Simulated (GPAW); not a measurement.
**A 9-layer slab of Au(110): simulated STM images**

Wanted: filled- and empty-state images of a 9-layer slab of Au(110), with its work function.

Calculated with GPAW 26.7.0; GPAW, PAW setups; slab in vacuum, relaxation, in the first sound run; inputs show where later runs differ.

## (1) Set-up

The cell holds 9 atoms: 9 Au. Its edges and angles: a = 4.080 Å, b = 2.885 Å, c = 25.540 Å, α = 90.0°, β = 90.0°, γ = 90.0°. Vacuum lies along c.

## (2) Relaxing the atoms

Forces are removed first; all later runs use this geometry. The lowest 4 atoms are held at bulk positions and keep their forces.

Contents of run.py:

```python
import json
import numpy as np
from ase import Atoms
from ase.constraints import FixAtoms
from ase.optimize import BFGS
from gpaw import GPAW, PW

slab = Atoms(
    ['Au', 'Au', 'Au', 'Au', 'Au', 'Au', 'Au', 'Au', 'Au'],
    positions=[
        [0.00000, 0.00000, 7.00000],
        [2.04000, 1.44250, 8.44250],
        [0.00000, 0.00000, 9.88500],
        [2.04000, 1.44250, 11.32749],
        [0.00000, 0.00000, 12.76999],
        [2.04000, 1.44250, 14.21249],
        [0.00000, 0.00000, 15.65499],
        [2.04000, 1.44250, 17.09748],
        [0.00000, 0.00000, 18.53998]],
    cell=[[4.08, 0.0, 0.0], [0.0, 2.885, 0.0], [0.0, 0.0, 25.53998]],
    pbc=[True, True, False])

slab.calc = GPAW(mode=PW(400), xc='PBE', kpts={'size': (8, 11, 1), 'gamma': True},
                 occupations={'name': 'fermi-dirac', 'width': 0.1}, nbands='160%',
                 convergence={'density': 1e-05}, maxiter=200,
                 poissonsolver={'dipolelayer': 'xy'},
                 symmetry={'tolerance': 1e-3, 'extra_ids': [1, 1, 1, 1, 0, 0, 0, 0, 0]}, txt='slab.txt')
result = {}
slab.set_constraint(FixAtoms([0, 1, 2, 3]))
path = []
opt = BFGS(slab, maxstep=0.2)
opt.attach(lambda: path.append((slab.get_potential_energy(), slab.positions.tolist(), slab.get_forces().tolist())))
result['relaxed'] = bool(opt.run(fmax=0.03, steps=40))
result['path'] = path
energy = slab.get_potential_energy()
fermi = slab.calc.get_fermi_level()
v = slab.calc.get_electrostatic_potential().mean((0, 1)) - fermi
n = slab.calc.get_pseudo_density().mean((0, 1))
L = slab.cell[2, 2]
z = np.arange(len(v)) * L / len(v)
low, high = slab.positions[:, 2].min(), slab.positions[:, 2].max()
below, above = np.interp([low - 4.8, high + 4.8], z, v)
slopes = [np.interp(x, z, np.gradient(v, z)) for x in (low - 4.8, high + 4.8)]
eps = np.array([[slab.calc.get_eigenvalues(k, s) for k in range(len(slab.calc.get_ibz_k_points()))]
                for s in range(slab.calc.get_number_of_spins())]) - fermi
top, bottom = eps[eps < 0].max(), eps[eps > 0].min()
dipole = slab.get_dipole_moment()[2]
print(f'energy {energy:.4f} eV, Fermi level {fermi:.4f} eV, dipole {dipole:.5f} e A')
print(f'potential 4.8 A off the faces, from the Fermi level: lower {below:.4f} eV, upper {above:.4f} eV')
print(f'slope of the potential there: lower {slopes[0]:.5f}, upper {slopes[1]:.5f} eV/A')
print(f'nearest levels on the mesh: {top:.4f} and {bottom:.4f} eV')
print('magnetic moment', round(slab.get_magnetic_moment(), 3))
result.update(energy=energy, fermi=fermi, dipole=dipole, below=below, above=above, slopes=slopes, edges=[top, bottom],
              z=z.tolist(), v=v.tolist(), n=n.tolist(), positions=slab.positions.tolist(),
              forces=slab.get_forces(apply_constraint=False).tolist(), moments=slab.get_magnetic_moments().tolist())
json.dump(result, open('result.json', 'w'))
```

Started as:

```sh
$ OMP_NUM_THREADS=1 OPENBLAS_NUM_THREADS=1 python run.py
```

Log:

```text
Step          Energy          fmax
BFGS:    0      -26.628934        0.698355
BFGS:    1      -26.636018        0.642261
BFGS:    2      -26.686104        0.265459
BFGS:    3      -26.691817        0.285093
BFGS:    4      -26.701834        0.310157
BFGS:    5      -26.716851        0.308595
BFGS:    6      -26.738612        0.347683
BFGS:    7      -26.762765        0.314101
BFGS:    8      -26.775447        0.302728
BFGS:    9      -26.779001        0.260141
BFGS:   10      -26.781238        0.199829
BFGS:   11      -26.783856        0.097046
BFGS:   12      -26.785272        0.054049
BFGS:   13      -26.785710        0.019044
energy -26.7387 eV, Fermi level 2.5593 eV, dipole -0.00193 e A
potential 4.8 A off the faces, from the Fermi level: lower 4.9475 eV, upper 4.9728 eV
slope of the potential there: lower -0.00024, upper 0.00023 eV/A
nearest levels on the mesh: -0.0398 and 0.0126 eV
magnetic moment 0.0
```

It took 1.5 h on 1 thread of Arm Neoverse V1, shared host; peak memory 0.46 GiB.

The steps of the relaxation:

| step | energy less that of the first step (eV) | largest force (eV/Å) |
| --- | --- | --- |
| 1 | 0.0000 | 0.6984 |
| 2 | -0.0070 | 0.6423 |
| 3 | -0.0560 | 0.2655 |
| 4 | -0.0614 | 0.2851 |
| 5 | -0.0708 | 0.3102 |
| 6 | -0.0847 | 0.3086 |
| 7 | -0.1050 | 0.3477 |
| 8 | -0.1276 | 0.3141 |
| 9 | -0.1395 | 0.3027 |
| 10 | -0.1431 | 0.2601 |
| 11 | -0.1455 | 0.1998 |
| 12 | -0.1483 | 0.0970 |
| 13 | -0.1498 | 0.0540 |
| 14 | -0.1500 | 0.0190 |

The atoms that moved most (Å):

| atom | dx | dy | dz | length |
| --- | --- | --- | --- | --- |
| Au8 | 0.000 | 0.000 | 0.419 | 0.419 |
| Au9 | 0.000 | 0.000 | 0.371 | 0.371 |
| Au7 | 0.000 | 0.000 | 0.269 | 0.269 |
| Au6 | 0.000 | 0.000 | 0.196 | 0.196 |
| Au5 | 0.000 | 0.000 | 0.119 | 0.119 |

The relaxed structure:

```xyz
9
Lattice="4.0800 0.0000 0.0000 0.0000 2.8850 0.0000 0.0000 0.0000 25.5400" Properties=species:S:1:pos:R:3
Au    0.0000    0.0000    7.0000
Au    2.0400    1.4425    8.4425
Au    0.0000    0.0000    9.8850
Au    2.0400    1.4425   11.3275
Au    0.0000    0.0000   12.8888
Au    2.0400    1.4425   14.4087
Au    0.0000    0.0000   15.9239
Au    2.0400    1.4425   17.5163
Au    0.0000    0.0000   18.9114
```

Numbers from this step:

- dipole along the normal: -0.001928 e·Å
- levels nearest the Fermi level on the mesh: -0.03976, 0.01260 eV from the Fermi level
- upper work function: 4.973 eV
- lower work function: 4.947 eV

The electrostatic potential energy of an electron (without an applied field's), less the Fermi level, planar mean oscillates, so the rows of the table below give means over windows of 1.49 Å about each position, cut where the curve ends. Its maxima inside the range that stand out by 2 % of the span (Å: eV): 7.7: -6.05, 9.2: -6.35, 10.6: -6.36, 12.1: -4.62, 13.6: -5.14, 15.2: -5.23, 16.7: -4.13, 18.2: -6.61. Its minima: 7.0: -12.8, 8.4: -13.5, 9.9: -13.7, 11.3: -13.4, 12.9: -13.3, 14.4: -13.3, 16.0: -13.1, 17.6: -13.3, 18.8: -12.7.

Table of electrostatic potential energy of an electron (without an applied field's), less the Fermi level, planar mean by z; means over each step:

z (Å), electrostatic potential energy of an electron (without an applied field's), less the Fermi level, planar mean (eV) and a bar from the least value:
```
     0.74        4.9 ##############################
     2.23        4.9 ##############################
     3.72        4.9 ##############################
     5.21        4.4 #############################
     6.70       -6.6 #######
     8.19       -9.7 
     9.68       -9.9 
    11.17       -9.6 #
    12.66       -9.0 ##
    14.15       -9.2 #
    15.64       -9.1 ##
    17.13       -8.7 ##
    18.62       -9.4 #
    20.11        2.3 #########################
    21.60        4.9 ##############################
    23.09        5.0 ##############################
    24.58        5.0 ##############################
```

The pseudo valence density, planar mean oscillates, so the rows of the table below give means over windows of 1.49 Å about each position, cut where the curve ends. Its maxima inside the range that stand out by 2 % of the span (Å: e/Å³): 7.0: 0.818, 8.5: 0.837, 9.8: 0.829, 11.3: 0.837, 13.0: 0.813, 14.5: 0.827, 16.0: 0.828, 17.5: 0.828, 18.9: 0.815. Its minima: 7.7: 0.492, 9.2: 0.487, 10.6: 0.488, 12.1: 0.428, 13.6: 0.448, 15.1: 0.452, 16.8: 0.419, 18.3: 0.522.

Pseudo valence density, planar mean against z; means over each step:

z (Å), pseudo valence density, planar mean (e/Å³) and a bar:
```
     2.23      0.000 
     3.72      0.000 
     5.21      0.025 #
     6.70      0.509 ########################
     8.19      0.644 ##############################
     9.68      0.644 ##############################
    11.17      0.631 #############################
    12.66      0.608 ############################
    14.15      0.617 #############################
    15.64      0.613 #############################
    17.13      0.600 ############################
    18.62      0.632 #############################
    20.11      0.120 ######
    21.60      0.002 
    23.09      0.000
```

The relaxation lowered the energy of the cell by 0.150 eV (energies extrapolated to zero smearing; the optimiser's log prints free energies). The largest force left on a free atom is 0.019 eV/Å.

## (3) The slab's potential

The work function is the vacuum plateau of the electrostatic potential less the Fermi level; a dipole layer lets the two faces have plateaus of their own.

This step: GPAW, PAW setups; slab in vacuum (GPAW 26.7.0).

Changes to run.py since step 2:

```diff
@@ -3,4 +3,3 @@
 from ase import Atoms
-from ase.constraints import FixAtoms
-from ase.optimize import BFGS
+from ase.dft.stm import STM
 from gpaw import GPAW, PW
@@ -14,7 +13,7 @@
         [2.04000, 1.44250, 11.32749],
-        [0.00000, 0.00000, 12.76999],
-        [2.04000, 1.44250, 14.21249],
-        [0.00000, 0.00000, 15.65499],
-        [2.04000, 1.44250, 17.09748],
-        [0.00000, 0.00000, 18.53998]],
+        [0.00000, 0.00000, 12.88880],
+        [2.04000, 1.44250, 14.40867],
+        [0.00000, -0.00000, 15.92390],
+        [2.04000, 1.44250, 17.51630],
+        [0.00000, 0.00000, 18.91137]],
     cell=[[4.08, 0.0, 0.0], [0.0, 2.885, 0.0], [0.0, 0.0, 25.53998]],
@@ -26,10 +25,4 @@
                  poissonsolver={'dipolelayer': 'xy'},
-                 symmetry={'tolerance': 1e-3, 'extra_ids': [1, 1, 1, 1, 0, 0, 0, 0, 0]}, txt='slab.txt')
+                 symmetry={'tolerance': 1e-3}, txt='slab.txt')
 result = {}
-slab.set_constraint(FixAtoms([0, 1, 2, 3]))
-path = []
-opt = BFGS(slab, maxstep=0.2)
-opt.attach(lambda: path.append((slab.get_potential_energy(), slab.positions.tolist(), slab.get_forces().tolist())))
-result['relaxed'] = bool(opt.run(fmax=0.03, steps=40))
-result['path'] = path
 energy = slab.get_potential_energy()
@@ -55,2 +48,16 @@
               forces=slab.get_forces(apply_constraint=False).tolist(), moments=slab.get_magnetic_moments().tolist())
+
+# Images need the states of the whole zone, up to time reversal
+slab.calc = slab.calc.fixed_density(symmetry={'point_group': False}, txt='states.txt', nbands='220%',
+                                    convergence={'bands': 'CBM+0.8'})
+stm = STM(slab)
+result['stm'] = []
+for bias in [-0.5, 0.5]:
+    height = high + 3.0
+    current = stm.get_averaged_current(bias, height)
+    x, y, h = stm.scan(bias, current)
+    i, f = divmod(height / L * stm.ldos.shape[2], 1)
+    I = abs((1 - f) * stm.ldos[:, :, int(i)] + f * stm.ldos[:, :, int(i) + 1])
+    print(f'bias {bias} V: mean current at 3.0 A {current:.4e}, corrugation {np.ptp(h):.4f} A')
+    result['stm'].append(dict(bias=bias, current=current, h=(h - high).tolist(), I=I.tolist()))
 json.dump(result, open('result.json', 'w'))
```

Log:

```text
energy -26.7387 eV, Fermi level 2.5592 eV, dipole -0.00223 e A
potential 4.8 A off the faces, from the Fermi level: lower 4.9479 eV, upper 4.9726 eV
slope of the potential there: lower -0.00029, upper 0.00023 eV/A
nearest levels on the mesh: -0.0398 and 0.0126 eV
magnetic moment 0.0
bias -0.5 V: mean current at 3.0 A 3.2340e-05, corrugation 0.3778 A
bias 0.5 V: mean current at 3.0 A 6.3467e-05, corrugation 0.4495 A
```

The job ended after 20 min (1 thread; peak memory 1 GiB).

This step gave:

* dipole along the normal: -0.002232 e·Å
* levels nearest the Fermi level on the mesh: -0.03975, 0.01260 eV from the Fermi level
* lower work function: 4.948 eV
* corrugation -0.5: 0.3778 Å
* corrugation 0.5: 0.4495 Å

The electrostatic potential energy of an electron (without an applied field's), less the Fermi level, planar mean oscillates, so the rows of the table below give means over windows of 1.49 Å about each position, cut where the curve ends. Its maxima inside the range that stand out by 2 % of the span (Å: eV): 7.7: -6.05, 9.2: -6.35, 10.6: -6.36, 12.1: -4.62, 13.6: -5.14, 15.2: -5.23, 16.7: -4.13, 18.2: -6.61. Its minima: 7.0: -12.8, 8.4: -13.5, 9.9: -13.7, 11.3: -13.4, 12.9: -13.3, 14.4: -13.3, 16.0: -13.1, 17.6: -13.3, 18.8: -12.7.

Electrostatic potential energy of an electron (without an applied field's), less the Fermi level, planar mean against z; means over each step:

z (Å), electrostatic potential energy of an electron (without an applied field's), less the Fermi level, planar mean (eV) and a bar from the least value:
```
     0.74        4.9 ##############################
     2.23        4.9 ##############################
     3.72        4.9 ##############################
     5.21        4.4 #############################
     6.70       -6.6 #######
     8.19       -9.7 
     9.68       -9.9 
    11.17       -9.6 #
    12.66       -9.0 ##
    14.15       -9.2 #
    15.64       -9.1 ##
    17.13       -8.7 ##
    18.62       -9.4 #
    20.11        2.3 #########################
    21.60        4.9 ##############################
    23.09        5.0 ##############################
    24.58        5.0 ##############################
```

The pseudo valence density, planar mean oscillates, so the rows of the table below give means over windows of 1.49 Å about each position, cut where the curve ends. Its maxima inside the range that stand out by 2 % of the span (Å: e/Å³): 7.0: 0.818, 8.5: 0.837, 9.8: 0.829, 11.3: 0.837, 13.0: 0.813, 14.5: 0.827, 16.0: 0.828, 17.5: 0.828, 18.9: 0.815. Its minima: 7.7: 0.492, 9.2: 0.487, 10.6: 0.488, 12.1: 0.428, 13.6: 0.448, 15.1: 0.452, 16.8: 0.419, 18.3: 0.522.

Pseudo valence density, planar mean against z; means over each step:

z (Å), pseudo valence density, planar mean (e/Å³) and a bar:
```
     2.23      0.000 
     3.72      0.000 
     5.21      0.025 #
     6.70      0.509 ########################
     8.19      0.644 ##############################
     9.68      0.644 ##############################
    11.17      0.631 #############################
    12.66      0.608 ############################
    14.15      0.617 #############################
    15.64      0.613 #############################
    17.13      0.600 ############################
    18.62      0.632 #############################
    20.11      0.120 ######
    21.60      0.002 
    23.09      0.000
```

Tip height over the top atom over a1 and a2. Sample bias -0.5 V, constant current at the mean current 3.0 Å over the top atom.

Values in Å, 14 rows by 16 columns, each cell a mean:
```
3.16 3.15 3.12 3.08 3.02 2.97 2.92 2.87 2.86 2.88 2.93 2.98 3.04 3.09 3.13 3.15
3.15 3.14 3.11 3.07 3.01 2.96 2.91 2.86 2.84 2.87 2.92 2.97 3.03 3.08 3.12 3.14
3.13 3.12 3.10 3.06 2.99 2.95 2.89 2.85 2.83 2.85 2.90 2.95 3.01 3.07 3.10 3.13
3.12 3.11 3.08 3.04 2.98 2.93 2.87 2.83 2.81 2.83 2.88 2.94 3.00 3.05 3.09 3.11
3.10 3.09 3.06 3.02 2.97 2.91 2.86 2.81 2.80 2.82 2.87 2.92 2.98 3.03 3.07 3.09
3.09 3.08 3.05 3.01 2.96 2.90 2.84 2.80 2.79 2.81 2.85 2.91 2.97 3.02 3.06 3.08
3.09 3.07 3.05 3.01 2.95 2.90 2.84 2.80 2.78 2.80 2.85 2.91 2.97 3.01 3.05 3.08
3.09 3.08 3.05 3.01 2.96 2.90 2.84 2.80 2.79 2.81 2.85 2.91 2.97 3.02 3.06 3.08
3.10 3.09 3.06 3.02 2.97 2.91 2.86 2.81 2.80 2.82 2.87 2.92 2.98 3.03 3.07 3.09
3.12 3.11 3.08 3.04 2.98 2.93 2.87 2.83 2.81 2.83 2.88 2.94 3.00 3.05 3.09 3.11
3.13 3.12 3.10 3.06 2.99 2.95 2.89 2.85 2.83 2.85 2.90 2.95 3.01 3.07 3.10 3.13
3.15 3.14 3.11 3.07 3.01 2.96 2.91 2.86 2.84 2.87 2.92 2.97 3.03 3.08 3.12 3.14
3.16 3.15 3.12 3.08 3.02 2.97 2.92 2.87 2.86 2.88 2.93 2.98 3.04 3.09 3.13 3.15
3.16 3.15 3.12 3.09 3.02 2.97 2.92 2.88 2.86 2.88 2.93 2.98 3.04 3.09 3.13 3.15
```
Columns: a1 from 0 to 0.95; rows upwards: a2 from 0 to 0.929.

Local density of states summed over the bias window over a1 and a2. Sample bias -0.5 V, constant height 3.0 Å over the top atom.

Ten even steps from '0' (2.03 × 1e-5 arbitrary) to '9' (4.80 × 1e-5 arbitrary):
```
99876532111112356789
99876432110112346789
88765432100012345678
77765421100011245677
77654321000001234567
66654321000001234566
66654321000001234566
66654321000001234566
77654321000001234567
77765421100011245677
88765432100012345678
99876432110112346789
99876532111112356789
99876532111112356789
```
Columns: a1 from 0 to 0.95; rows upwards: a2 from 0 to 0.929.

Tip height over the top atom over a1 and a2. Sample bias 0.5 V, constant current at the mean current 3.0 Å over the top atom.

Ten even steps from '0' (2.73 Å) to '9' (3.18 Å):
```
99987654211124567899
99987653211123567899
99987643210123467899
99887543100013457889
88876542100012456788
88876542100012456788
88876542100012456788
88876542100012456788
88876542100012456788
99887543100013457889
99987643210123467899
99987653211123567899
99987654211124567899
99987654211124567899
```
Columns: a1 from 0 to 0.95; rows upwards: a2 from 0 to 0.929.

(Part 1 of 2 ends here.)

[Logs are printed without paths, hosts, clocks, repeated set-up lines and the standing remarks that a program may print on its own settings, such as how far it seeks lower states.]

[Hosts, paths, dates, database ids (printed as entryN), source tags and the programs' standing remarks are cut or masked in the printed files.]
